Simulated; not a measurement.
## What other settings do to the phonons of NiO2 monolayer (1T)

Aim: a phonon run on NiO2 monolayer (1T) at the usual settings, then tests of other inputs against it.

Calculated with an electronic-structure code; DFT PBEsol, scalar-relativistic, plane waves, PAW.

### 1. The structure

The cell holds 3 atoms: 1 Ni and 2 O. Cell: a = 2.783 Å, b = 2.783 Å, c = 28.308 Å, α = 90.0°, β = 90.0°, γ = 120.0°. Vacuum lies along c.

### 2. Zone-centre response

The cell comes from relaxations at this level that are not shown. The zone centre comes first: it holds the modes that light can see, as far as symmetry allows. The response to a homogeneous field gives the Born charges and the dielectric tensor, and its change with displacement the Raman tensors.

Input file input.yaml:

```yaml
crystal:
  lattice:
    - [2.7833748402, 0.0, 0.0]
    - [-1.3916874201, 2.4104733198, 0.0]
    - [0.0, 0.0, 28.308]
  atoms:
    - { symbol: Ni, position: [0.0, 0.0, 0.3532570298] }
    - { symbol: O, position: [0.3333333333, 0.6666666667, 0.386228826] }
    - { symbol: O, position: [0.6666666667, 0.3333333333, 0.3202852336] }
  periodic: [true, true, false]
kpoints:
  mp_grid: { grid: [12, 12, 1] }
hamiltonian:
  xc: pbesol
scf:
  occupations: { method: fixed }
output:
  eigenvalues: true
phonons:
  method: dfpt
  dielectric: true
  raman: true
```

On the command line:

```sh
dft run input.yaml --threads 4 --pin off --max-ram 14336MiB --backend cpu --events-out ev --progress --plain --runs-dir out
```

Numbers of over 12 decimals in the logs are rounded to 6 here.

The log of the run:

```text
Warning: phonons.dielectric: true without phonons.rigid_motions: the static dielectric tensor ε⁰ will be withheld (ε∞, Z* and the rows of modes are given); for a crystal or a slab, whose only rigid motions are the translations, set phonons.rigid_motions: translations
Warning: crystal.symmetry: narrowed to the stabiliser of the run's FFT grids — unitary ops 12 → 6. A phonons.method: dfpt run fills in the rows of the dynamical matrix that it does not solve by its symmetry operations, which is exact only for operations that map its FFT grids onto themselves: filled in by any other, the frequencies could depend on the order in which like atoms are typed, or, by more than the grids' own error, on where the crystal sits among the grids' points. Excluded: 6 operations. The run can therefore solve more perturbations, solve them on more k-points, or both, and cost more. [rest of the remark cut]
Engine: dft, aarch64-unknown-linux-gnu
Pseudopotentials: kind: paw
Pseudopotential: Ni, paw, valence charge 18, recommended cutoff 420 eV (normal), Ni.paw
Pseudopotential: O, paw, valence charge 6, recommended cutoff 420 eV (normal), O.paw
Functional definition: PBEsol
  exchange = pbesol_x
  correlation = pbesol_c
Crystal: 3 atoms, lattice volume = 189.925 Å³
Basis set: ecut = 420 eV, 3755 PW (Γ), exchange–correlation on 40×40×384 points (8 copies of the dense FFT grid, shifted against one another)
Bands: 19, of which v1, the nominal top of the filled ones, is band 15 counted from 1 (14 counted from 0)
Symmetry: 12 space group operations
k-points: 43 of 144 (irreducible under 2 space group operations, time reversal used)
Non-local potential: Ni, projectors of the file, l = 0: 3, l = 1: 2, l = 2: 3, l = 3: 1
Non-local potential: O, projectors of the file, l = 0: 2, l = 1: 2, l = 2: 1
PAW form: soft (Blöchl's): semilocal exchange-correlation on the pseudo side does not see the compensation charge
PAW frozen core: Ni, regenerated for the run's functional, and the local potential with it (the file was generated under x = pbe(κ = 0.804, μ = 0.219515), c = pbe(β = 0.066725))
PAW frozen core: O, regenerated for the run's functional, and the local potential with it (the file was generated under x = pbe(κ = 0.804, μ = 0.219515), c = pbe(β = 0.066725))
PAW one-centre angular grid: Ni, 590 points (default); XC on 64 Gauss nodes
PAW one-centre angular grid: O, 110 points (default); XC on 64 Gauss nodes
Initial density: superposition of atomic densities (neutral atoms: chi_scale 0, normalization atom), corrected by the library's trained network
Initial wavefunctions: pseudopotential atomic-orbital guess
Functional: x = pbesol(κ = 0.804, μ = 0.123457), c = pbesol(β = 0.046)
SCF iter   1: F=—  HF=-6923.851615 eV  |F-HF|=—  |Δ(HF+E_count)|=         —  Δρ=6.42e-3  dr2=3.99e-2  ethr=1.77e-3  ⟨swp⟩=6.4  Hψ=4409  notcnv=0  defer=86
preconditioner: auto → Resta (q_TF=auto, 2.006 Å⁻¹)  ε∞=2.1  [insulator: Δε(μ)=1.349 eV  Ē_g=12.058 eV  n_scr=18 (ndim 8)  ℏωp=12.6 eV  f_vac=0.832  ε∞_Penn≈2.1  vacuum switching on, ρ_ref=1.1e-2 e/Å³]
SCF iter   2: F=—  HF=-6923.836489 eV  |F-HF|=—  |Δ(HF+E_count)|=   1.51e-2  Δρ=1.32e-3  dr2=9.05e-4  ethr=1.33e-4  ⟨swp⟩=3.2  Hψ=2207  notcnv=0  defer=86
SCF iter   3: F=—  HF=-6923.836915 eV  |F-HF|=—  |Δ(HF+E_count)|=   4.26e-4  Δρ=9.96e-4  dr2=1.31e-3  ethr=3.02e-6  ⟨swp⟩=3.6  Hψ=1987  notcnv=0  defer=86
SCF iter   4: F=—  HF=-6923.837079 eV  |F-HF|=—  |Δ(HF+E_count)|=   1.64e-4  Δρ=1.46e-3  dr2=2.73e-3  ethr=3.02e-6  ⟨swp⟩=3.0  Hψ=1817  notcnv=0  defer=86
SCF iter   5: F=—  HF=-6923.836847 eV  |F-HF|=—  |Δ(HF+E_count)|=   2.32e-4  Δρ=1.10e-4  dr2=7.82e-6  ethr=3.02e-6  ⟨swp⟩=3.2  Hψ=1358  notcnv=0  defer=86
SCF iter   6: F=—  HF=-6923.836864 eV  |F-HF|=—  |Δ(HF+E_count)|=   1.76e-5  Δρ=9.69e-5  dr2=1.02e-5  ethr=2.61e-8  ⟨swp⟩=3.2  Hψ=1914  notcnv=0  defer=86
SCF iter   7: F=—  HF=-6923.836863 eV  |F-HF|=—  |Δ(HF+E_count)|=   1.61e-6  Δρ=1.58e-5  dr2=1.53e-7  ethr=2.61e-8  ⟨swp⟩=3.0  Hψ=1491  notcnv=0  defer=86
SCF iter   8: F=—  HF=-6923.836935 eV  |F-HF|=—  |Δ(HF+E_count)|=   7.27e-5  Δρ=2.01e-6  dr2=3.53e-9  ethr=5.11e-10  ⟨swp⟩=3.3  Hψ=1866  notcnv=0  defer=86
SCF iter   9: F=—  HF=-6923.836935 eV  |F-HF|=—  |Δ(HF+E_count)|=  7.54e-10  Δρ=1.33e-6  dr2=1.27e-9  ethr=1.18e-11  ⟨swp⟩=3.8  Hψ=2073  notcnv=0  defer=86
SCF iter  10: F=-6923.836935 eV  HF=-6923.836935 eV  |F-HF|=4.91e-11  |Δ(HF+E_count)|=  2.02e-10  Δρ=9.48e-8  dr2=2.10e-11  ethr=1.00e-12  ⟨swp⟩=21.9  Hψ=9545  notcnv=0
SCF 1 converged in 10 iterations: F = -6923.836935 eV  dr2 = 2.10e-11
  greatest PAW one-centre occupation: 1.000 electrons in one spin orbital (limit 2), on the Ni atom at site 0 (counted from 0), in its partial waves of l = 0
DFPT response loops at Γ: preconditioner auto → none (the input reference at scf.mixing.eps_inf says where Resta's filter doesn't serve); β = 0.50; Broyden in place of MSR1
── the response to a field inside a basis, on 18×18×2 k-points: an SCF that follows is theirs, and a resumed run solves both again ──
Bands: 16, of which v1, the nominal top of the filled ones, is band 15 counted from 1 (14 counted from 0)
k-points: 171 of 648 (irreducible under 2 space group operations, time reversal used)
Initial density: handed on by an earlier stage of this run
Initial wavefunctions: pseudopotential atomic-orbital guess (no wavefunctions were taken with the density)
Eigensolver: Dense (171 Hₖ)
SCF iter   1: F=—  HF=-6923.832561 eV  |F-HF|=—  |Δ(HF+E_count)|=         —  Δρ=2.50e-4  dr2=2.09e-5  ethr=1.00e-1
preconditioner: auto → Resta (q_TF=auto, 2.006 Å⁻¹)  ε∞=4.0  [insulator: Δε(μ)=1.297 eV  Ē_g=7.322 eV  n_scr=18 (ndim 8)  ℏωp=12.6 eV  f_vac=0.832  ε∞_Penn≈4.0  vacuum switching on, ρ_ref=3.9e-3 e/Å³]
SCF iter   2: F=—  HF=-6923.832568 eV  |F-HF|=—  |Δ(HF+E_count)|=   7.15e-6  Δρ=2.23e-4  dr2=6.10e-5  ethr=6.97e-8
SCF iter   3: F=—  HF=-6923.832583 eV  |F-HF|=—  |Δ(HF+E_count)|=   1.51e-5  Δρ=3.45e-4  dr2=1.54e-4  ethr=6.97e-8  recentre
SCF iter   4: F=—  HF=-6923.832565 eV  |F-HF|=—  |Δ(HF+E_count)|=   1.77e-5  Δρ=2.07e-5  dr2=3.48e-7  ethr=6.97e-8
SCF iter   5: F=—  HF=-6923.832565 eV  |F-HF|=—  |Δ(HF+E_count)|=   1.22e-7  Δρ=1.13e-5  dr2=1.97e-7  ethr=1.16e-9
SCF iter   6: F=—  HF=-6923.832566 eV  |F-HF|=—  |Δ(HF+E_count)|=   2.37e-8  Δρ=1.24e-6  dr2=3.09e-9  ethr=6.55e-10
SCF iter   7: F=—  HF=-6923.832566 eV  |F-HF|=—  |Δ(HF+E_count)|=   1.70e-8  Δρ=1.06e-6  dr2=1.58e-9  ethr=1.03e-11
SCF iter   8: F=—  HF=-6923.832566 eV  |F-HF|=—  |Δ(HF+E_count)|=   6.49e-9  Δρ=3.14e-7  dr2=1.38e-10  ethr=5.28e-12
SCF iter   9: F=-6923.832566 eV  HF=-6923.832566 eV  |F-HF|=3.64e-11  |Δ(HF+E_count)|=  5.91e-11  Δρ=6.24e-8  dr2=5.76e-12  ethr=1.00e-12
SCF 1 converged in 9 iterations: F = -6923.832566 eV  dr2 = 5.76e-12
  greatest PAW one-centre occupation: 1.000 electrons in one spin orbital (limit 2), on the Ni atom at site 0 (counted from 0), in its partial waves of l = 1
DFPT response loops at Γ: mixed as the last ones told, above
DFPT response loops at Γ: mixed as the last ones told, above
SCF converged after 10 iterations
Free energy (F): -6923.836935 eV
Harris-Foulkes:  -6923.836935 eV  (|F-HF|=4.91e-11)
Internal energy: -6923.836935 eV  (E = F + TS)
E sigma→0 (E₀):  -6923.836935 eV
Fermi energy:    -8.055395 eV
--- Per-component energies (eV) ---
  E_band       = -960.317432
  E_kinetic    = 623.845533
  E_local      = -80366.092789  (includes V_loc(G=0)·N_el)
  E_nonlocal   = 723.358634
  E_hartree    = 39463.161788
  E_xc         = -228.971019
  E_vxc        = -294.659221  (∫ρ·V_xc dr)
  E_paw        = -1887.555129  (= ΣΔE_a)
  E_vpaw       = -573.097410  (= ΣTr[D̂ρ^β])
  E_aug_tail   = 0.004805  (compensation charges beyond the density's cutoff)
  E_ewald      = 34748.143377
  E_core_change = 0.267865  (= ΣΔE_core)
  E_smearing   = -0.000000  (= −TS)
  E_closure    = 0.000000  (closes the sum)
  Σ components = -6923.836935   (vs F -6923.836935, Δ=0.00e0)
--- Band table (eV; the first three rows and the last of 43) ---
  k-point 0: bands = [... 11 lower, -9.3875, -9.0480, -9.0480, -8.1283, -5.5977, -5.5977, -0.6932, -0.2672]
  k-point 1: bands = [... 11 lower, -9.2465, -9.1438, -8.8957, -8.0673, -5.8401, -5.6547, -0.4659, -0.0953]
  k-point 2: bands = [... 11 lower, -9.3403, -8.8428, -8.7123, -8.0755, -6.3899, -5.7717, 0.1521, 0.4118]
  k-point 42: bands = [... 11 lower, -10.1459, -9.4896, -9.0553, -8.3597, -6.4018, -6.3250, 4.0789, 4.1440]
--- Phonons (Γ-DFPT): 6 representative perturbations + reference, on 43 of 144 k-points (Σ response iterations 33) ---
  ASR residual: 2.024e-4 → 0.000e0 eV/Å²; symmetrization residual: 4.237e-6 eV/Å²
  The last average, over the group as it would stand without the narrowing to the FFT grids, took up to 9.147e-7 eV/Å² of the zone centre's force constants
  ASR residual per site (eV/Å²): 2.02e-4 1.04e-4 1.03e-4
  Γ frequencies (cm⁻¹): 0.00 0.00 0.00 496.92 496.92 571.89 577.99 577.99 659.19
  ε∞ (high-frequency dielectric tensor):
        3.188967    -0.000000    -0.000000
       -0.000000     3.188967    -0.000000
       -0.000000     0.000000     1.107258
  α∞ (the layer's polarisability for a field applied outside it; Å, Gaussian; ε∞ is over the cell's 28.308 Å):
        4.931041    -0.000000    -0.000000
       -0.000000     4.931041    -0.000000
       -0.000000     0.000000     0.241618
  ε⁰ (static dielectric tensor): not given — the deck does not say what the cell's rigid motions are, and on a molecule in a box or a wire the rigid rotations would enter the sum over the modes at Γ. For a crystal or a slab, whose only rigid motions are the translations, set phonons.rigid_motions: translations.
  Born effective charges Z* (e; rows j = field, columns β = displacement):
    site 0:
         3.69228   -0.00000   -0.00000
        -0.00000    3.69228   -0.00000
        -0.00000    0.00000    0.19115
    site 1:
        -1.84614    0.00000    0.00000
         0.00000   -1.84614    0.00000
         0.00000   -0.00000   -0.09558
    site 2:
        -1.84614    0.00000    0.00000
         0.00000   -1.84614    0.00000
         0.00000   -0.00000   -0.09558
  Z* charge neutrality: 1.506e-3 e pre-enforcement
  solved inside a basis spanned on kpoints, on 18×18×2 k-points: ε∞ is read to err by 9.5e-3, Z* by 2.1e-2 e (field_mesh: kpoints solves on kpoints); Z* is corrected for what the basis lacks
  Raman tensors (in the event stream and the table raman_tensors.tsv): an entry may err by 1.3e-1 Å², one of the second-order susceptibility by 1.2e-19 pm/V (basis, points and sum rule); their sum over the sites missed zero by 1.776e-15 Å² ahead of its enforcement
  optical modes at Γ without the LO–TO term, one row a degenerate level:
      ω (cm⁻¹)  modes    IR ((D/Å)²/amu)  static Raman (Å⁴/amu)  depolarisation
        496.92      2             0.0000               332.6360           0.750
        571.89      1             0.0000               100.1300           0.099
        577.99      2            30.3764                 0.0000               —
        659.19      1             0.0407                 0.0000               —
```

Elapsed: 5.4 min, on 4 threads of Arm Neoverse V2, shared host; peak memory 2.2 GiB; 21 min of CPU time.

Reading the cycles: dr2 is the Hartree energy of the density residual (eV), the measure of convergence; HF is the Harris–Foulkes estimate of the energy, which meets the free energy F at convergence.

This run has no spin polarisation, although Ni can carry a moment.

This step gave:

* gap on the k-mesh: 1.303 eV
* sum-rule residual before enforcement: 2.02e-4 eV/Å²
* miss of the charge sum rule: 0.001506 e
* estimated error of the dielectric tensor: 0.009549
* estimated error of the Born charges: 0.02107 e
* point group: -3m
* area per atom: 2.236 Å²
* highest optical mode at the zone centre (no LO-TO term): 659.2 cm⁻¹
* lowest optical zone-centre mode: 496.9 cm⁻¹
* largest Born charge (third of the trace): 2.525 e

Without the LO-TO term. Patterns of degenerate modes are one choice out of their space. The modes at Γ (shares of kinetic energy by element, %):

| mode | frequency (cm⁻¹) | symmetry | Ni % | O % |
| --- | --- | --- | --- | --- |
| 1 | 0.0 | acoustic | 65 | 35 |
| 2 | 0.0 | acoustic | 65 | 35 |
| 3 | 0.0 | acoustic | 65 | 35 |
| 4 | 496.9 | Eg | 0 | 100 |
| 5 | 496.9 | Eg | 0 | 100 |
| 6 | 571.9 | A1g | 0 | 100 |
| 7 | 578.0 | Eu | 35 | 65 |
| 8 | 578.0 | Eu | 35 | 65 |
| 9 | 659.2 | A2u | 35 | 65 |

Displacements in mode 5 (496.9 cm⁻¹), the largest set to 1:
```
Ni1  0.00  0.00  0.00
O2   0.00 -1.00  0.00
O3   0.00  1.00  0.00
```

Displacements in mode 9 (659.2 cm⁻¹), the largest set to 1:
```
Ni1  0.00  0.00  0.55
O2   0.00  0.00 -1.00
O3   0.00  0.00 -1.00
```

Before it was imposed, the acoustic sum rule was missed by 2.0e-4 eV/Å² and the charge sum rule by 0.0015 e. Small misses are needed for a sound result but don't prove that mesh and cutoff are converged. The lowest optical mode is real, 497 cm⁻¹.

### 3. Phonons on a q mesh

Stability and thermal properties need the whole zone. Linear response on a 6×6×1 q mesh gives force constants as far as a supercell of that size would, and the tensors from the zone-centre run are typed in so that the long-range dipole term is interpolated apart.

input.yaml, the sections that differ from step 2:

```yaml
phonons:
  method: dfpt
  qmesh: [6, 6, 1]
  temperatures: { t_max: 1000, t_step: 50 }
  qpath:
    path:
      - [0.0, 0.0, 0.0]
      - [0.5, 0.0, 0.0]
      - [0.33333333, 0.33333333, 0.0]
      - [0.0, 0.0, 0.0]
    npoints: 10
  isolated: true
  non_analytic_term:
    high_frequency_dielectric_tensor: [[3.189, 0.0, 0.0], [0.0, 3.189, 0.0], [0.0, 0.0, 1.1073]]
    born_effective_charges:
      - { species: Ni, tensor: [[3.6923, 0.0, 0.0], [0.0, 3.6923, 0.0], [0.0, 0.0, 0.1912]] }
      - { species: O, tensor: [[-1.8461, 0.0, 0.0], [0.0, -1.8461, 0.0], [0.0, 0.0, -0.0956]] }
      - { species: O, tensor: [[-1.8461, 0.0, 0.0], [0.0, -1.8461, 0.0], [0.0, 0.0, -0.0956]] }
    source: "zone-centre run at this cell"
# crystal, kpoints, hamiltonian, scf, output: as in step 2
```

The log of the run:

```text
Warning: phonons: the dynamical matrix that this run interpolates holds no multipole term above the dipole-dipole one, and a site of this crystal is no centre of inversion, so its interpolated transverse optical and acoustic branches and sound speeds can stay off near Gamma, and the density of states and the thermodynamics with them. What a run solves at a wave vector of phonons.qpoints, Gamma apart, where the deck admits one, is free of this, and under fd what a larger phonons.supercell samples
[...]
Crystal: 3 atoms, lattice volume = 189.925 Å³
Basis set: ecut = 420 eV, 3755 PW (Γ), exchange–correlation on 40×40×384 points (8 copies of the dense FFT grid, shifted against one another)
Bands: 19, of which v1, the nominal top of the filled ones, is band 15 counted from 1 (14 counted from 0)
Symmetry: 12 space group operations
k-points: 19 of 144 (irreducible under 6 space group operations, time reversal used)
[...]
SCF iter   1: F=—  HF=-6923.851426 eV  |F-HF|=—  |Δ(HF+E_count)|=         —  Δρ=6.42e-3  dr2=3.98e-2  ethr=1.77e-3  ⟨swp⟩=6.3  Hψ=1937  notcnv=0  defer=38
[...]
SCF iter  11: F=-6923.836935 eV  HF=-6923.836935 eV  |F-HF|=3.64e-11  |Δ(HF+E_count)|=  1.64e-11  Δρ=2.12e-8  dr2=1.02e-12  ethr=1.00e-12  ⟨swp⟩=21.6  Hψ=3515  notcnv=0
SCF 1 converged in 11 iterations: F = -6923.836935 eV  dr2 = 1.02e-12
[...]
NSCF: frozen V_eff on 19 k-points
[...]
DFPT response loops at q = (0, 0, 0) (fractional): preconditioner auto → none (the input reference at scf.mixing.eps_inf says where Resta's filter doesn't serve); β = 0.50; Broyden in place of MSR1
[...]
SCF converged after 11 iterations
Free energy (F): -6923.836935 eV
[...]
Internal energy: -6923.836935 eV  (E = F + TS)
E sigma→0 (E₀):  -6923.836935 eV
Fermi energy:    -8.055390 eV
[...]
--- Band table (eV; the first three rows and the last of 19) ---
  k-point 0: bands = [... 11 lower, -9.3875, -9.0480, -9.0480, -8.1283, -5.5977, -5.5977, -0.6932, -0.2672]
  k-point 1: bands = [... 11 lower, -9.2465, -9.1438, -8.8957, -8.0673, -5.8401, -5.6546, -0.4659, -0.0953]
  k-point 2: bands = [... 11 lower, -9.3403, -8.8428, -8.7123, -8.0755, -6.3899, -5.7717, 0.1521, 0.4118]
  k-point 18: bands = [... 11 lower, -10.8432, -9.7468, -8.6819, -8.6819, -6.3891, -6.3891, 6.5088, 6.6262]
--- Phonons (Γ-DFPT): 6 representative perturbations + reference (Σ response iterations 32) ---
  ASR residual: 4.893e-5 → 0.000e0 eV/Å²; symmetrization residual: 2.236e-6 eV/Å²
[...]
ASR residual per site (eV/Å²): 4.89e-5 2.25e-5 1.82e-5
  Γ frequencies (cm⁻¹): 0.00 0.00 0.00 496.92 496.92 571.89 577.99 577.99 659.19
--- Phonons (arbitrary-q DFPT): 7 irreducible q on the 6×6×1 mesh ---
  q = [0.0000, 0.0000, 0.0000] (star 1, of the zone-centre solve; hermiticity 1.35e-7, symmetrization 1.10e-13, taken by the last average 3.66e-8): -0.00 0.00 0.00 496.92 496.92 571.89 577.99 577.99 659.19
  q = [0.0000, 0.1667, 0.0000] (star 6, 9 solved perturbations on 78 of 144 k-point pairs; hermiticity 1.17e-7, symmetrization 2.13e-11, taken by the last average 3.35e-8): 51.69 118.30 186.52 508.99 522.55 568.88 578.45 615.63 641.79
[...]
q = [0.1667, 0.1667, 0.0000] (star 6, 6 solved perturbations in 666 linear systems a pass and spin channel, the states on 144 of 144 k-point pairs; hermiticity 8.65e-8, symmetrization 3.03e-11, taken by the last average 3.98e-8): 125.23 216.91 303.41 531.64 531.90 552.41 587.46 593.46 622.25
[...]
sum rule: each row above includes the acoustic sum rule's correction from the zone centre's row sums; it moved no ω² by more than (0.62 cm⁻¹)²
  mesh force constants: q→R imaginary residual 1.28e-18; ASR residual 4.893e-5 → 0.000e0 eV/Å²; symmetrization residual 4.263e-14 eV/Å²
  interpolated dispersion: 31 rows × 9 modes
  density of states and harmonic sums: on the 30×30×1 q-mesh, interpolated from the force constants of a 6×6×1 supercell (with the dipole–dipole term of supplied tensors)
  largest difference from the sums on the solved wave vectors: F 2.52e-2 eV, S 3.22e-5 and C_V 6.87e-6 eV/K
  zero-point energy: 0.255627 eV/cell   skipped modes (ω ≤ 0): 3   left out of the sums: 3.70e-4 of the cell's modes: C_V's classical limit lies that fraction below 3 k_B per atom; for a crystal, a wire or a layer, F and S can be off by more, and a phonons.interpolated_qmesh denser along its periods is the remedy for the sampling
```

The job ended after 6.7 min (4 threads; peak memory 1.4 GiB).

Numbers from this step:

| Property | Result |
| --- | --- |
| sum-rule residual before enforcement | 4.89e-5 eV/Å² |
| lowest frequency on the path | 0 cm⁻¹ |
| highest frequency on the path or at a solved wavevector | 659.2 cm⁻¹ |
| mean frequency | 458.1 cm⁻¹ |
| lowest mode on the q mesh (acoustic modes at Γ apart) | 51.69 cm⁻¹ |
| zero-point energy per atom | 85.21 meV |
| heat capacity at 300 K | 16.64 J/(mol atoms K) |
| vibrational entropy at 300 K | 13.13 J/(mol atoms K) |

Frequencies (cm⁻¹) solved at each irreducible wavevector; negative means imaginary. Frequencies by wavevector, by row:

| q in reciprocal lattice units | star | mode 1 | mode 2 | mode 3 | mode 4 | mode 5 | mode 6 | mode 7 | mode 8 | mode 9 |
| --- | --- | --- | --- | --- | --- | --- | --- | --- | --- | --- |
| 0 0 0 | 1 | 0 | 0 | 0 | 496.9 | 496.9 | 571.9 | 578 | 578 | 659.2 |
| 0 0.1667 0 | 6 | 51.7 | 118.3 | 186.5 | 509 | 522.5 | 568.9 | 578.5 | 615.6 | 641.8 |
| 0 0.3333 0 | 6 | 164 | 234 | 348.7 | 505.1 | 523.5 | 561.2 | 564.7 | 596.1 | 634.8 |
| 0 -0.5 0 | 3 | 239.2 | 301.5 | 444.1 | 455.5 | 468.8 | 569.9 | 578.8 | 586 | 629.7 |
| 0.1667 0.1667 0 | 6 | 125.2 | 216.9 | 303.4 | 531.6 | 531.9 | 552.4 | 587.5 | 593.5 | 622.2 |
| 0.1667 0.3333 0 | 12 | 216.3 | 320.3 | 412 | 484.4 | 504.7 | 564 | 583.6 | 595.6 | 607.7 |
| 0.3333 0.3333 0 | 2 | 239.7 | 403.2 | 403.2 | 498.9 | 498.9 | 536.4 | 594.2 | 594.2 | 597.5 |

Symmetry leaves 7 wavevectors to solve. The lowest mode among them, the acoustic zeros apart, lies at q = (0, 0.167, 0) and is real, 51.7 cm⁻¹.

[end of part 1 of 2]

[Logs are printed without paths, hosts, clocks, repeated set-up lines and the standing remarks that a program may print on its own settings, such as how far it seeks lower states.]

[Hosts, paths, dates, database ids (printed as entryN), source tags and the programs' standing remarks are cut or masked in the printed files.]
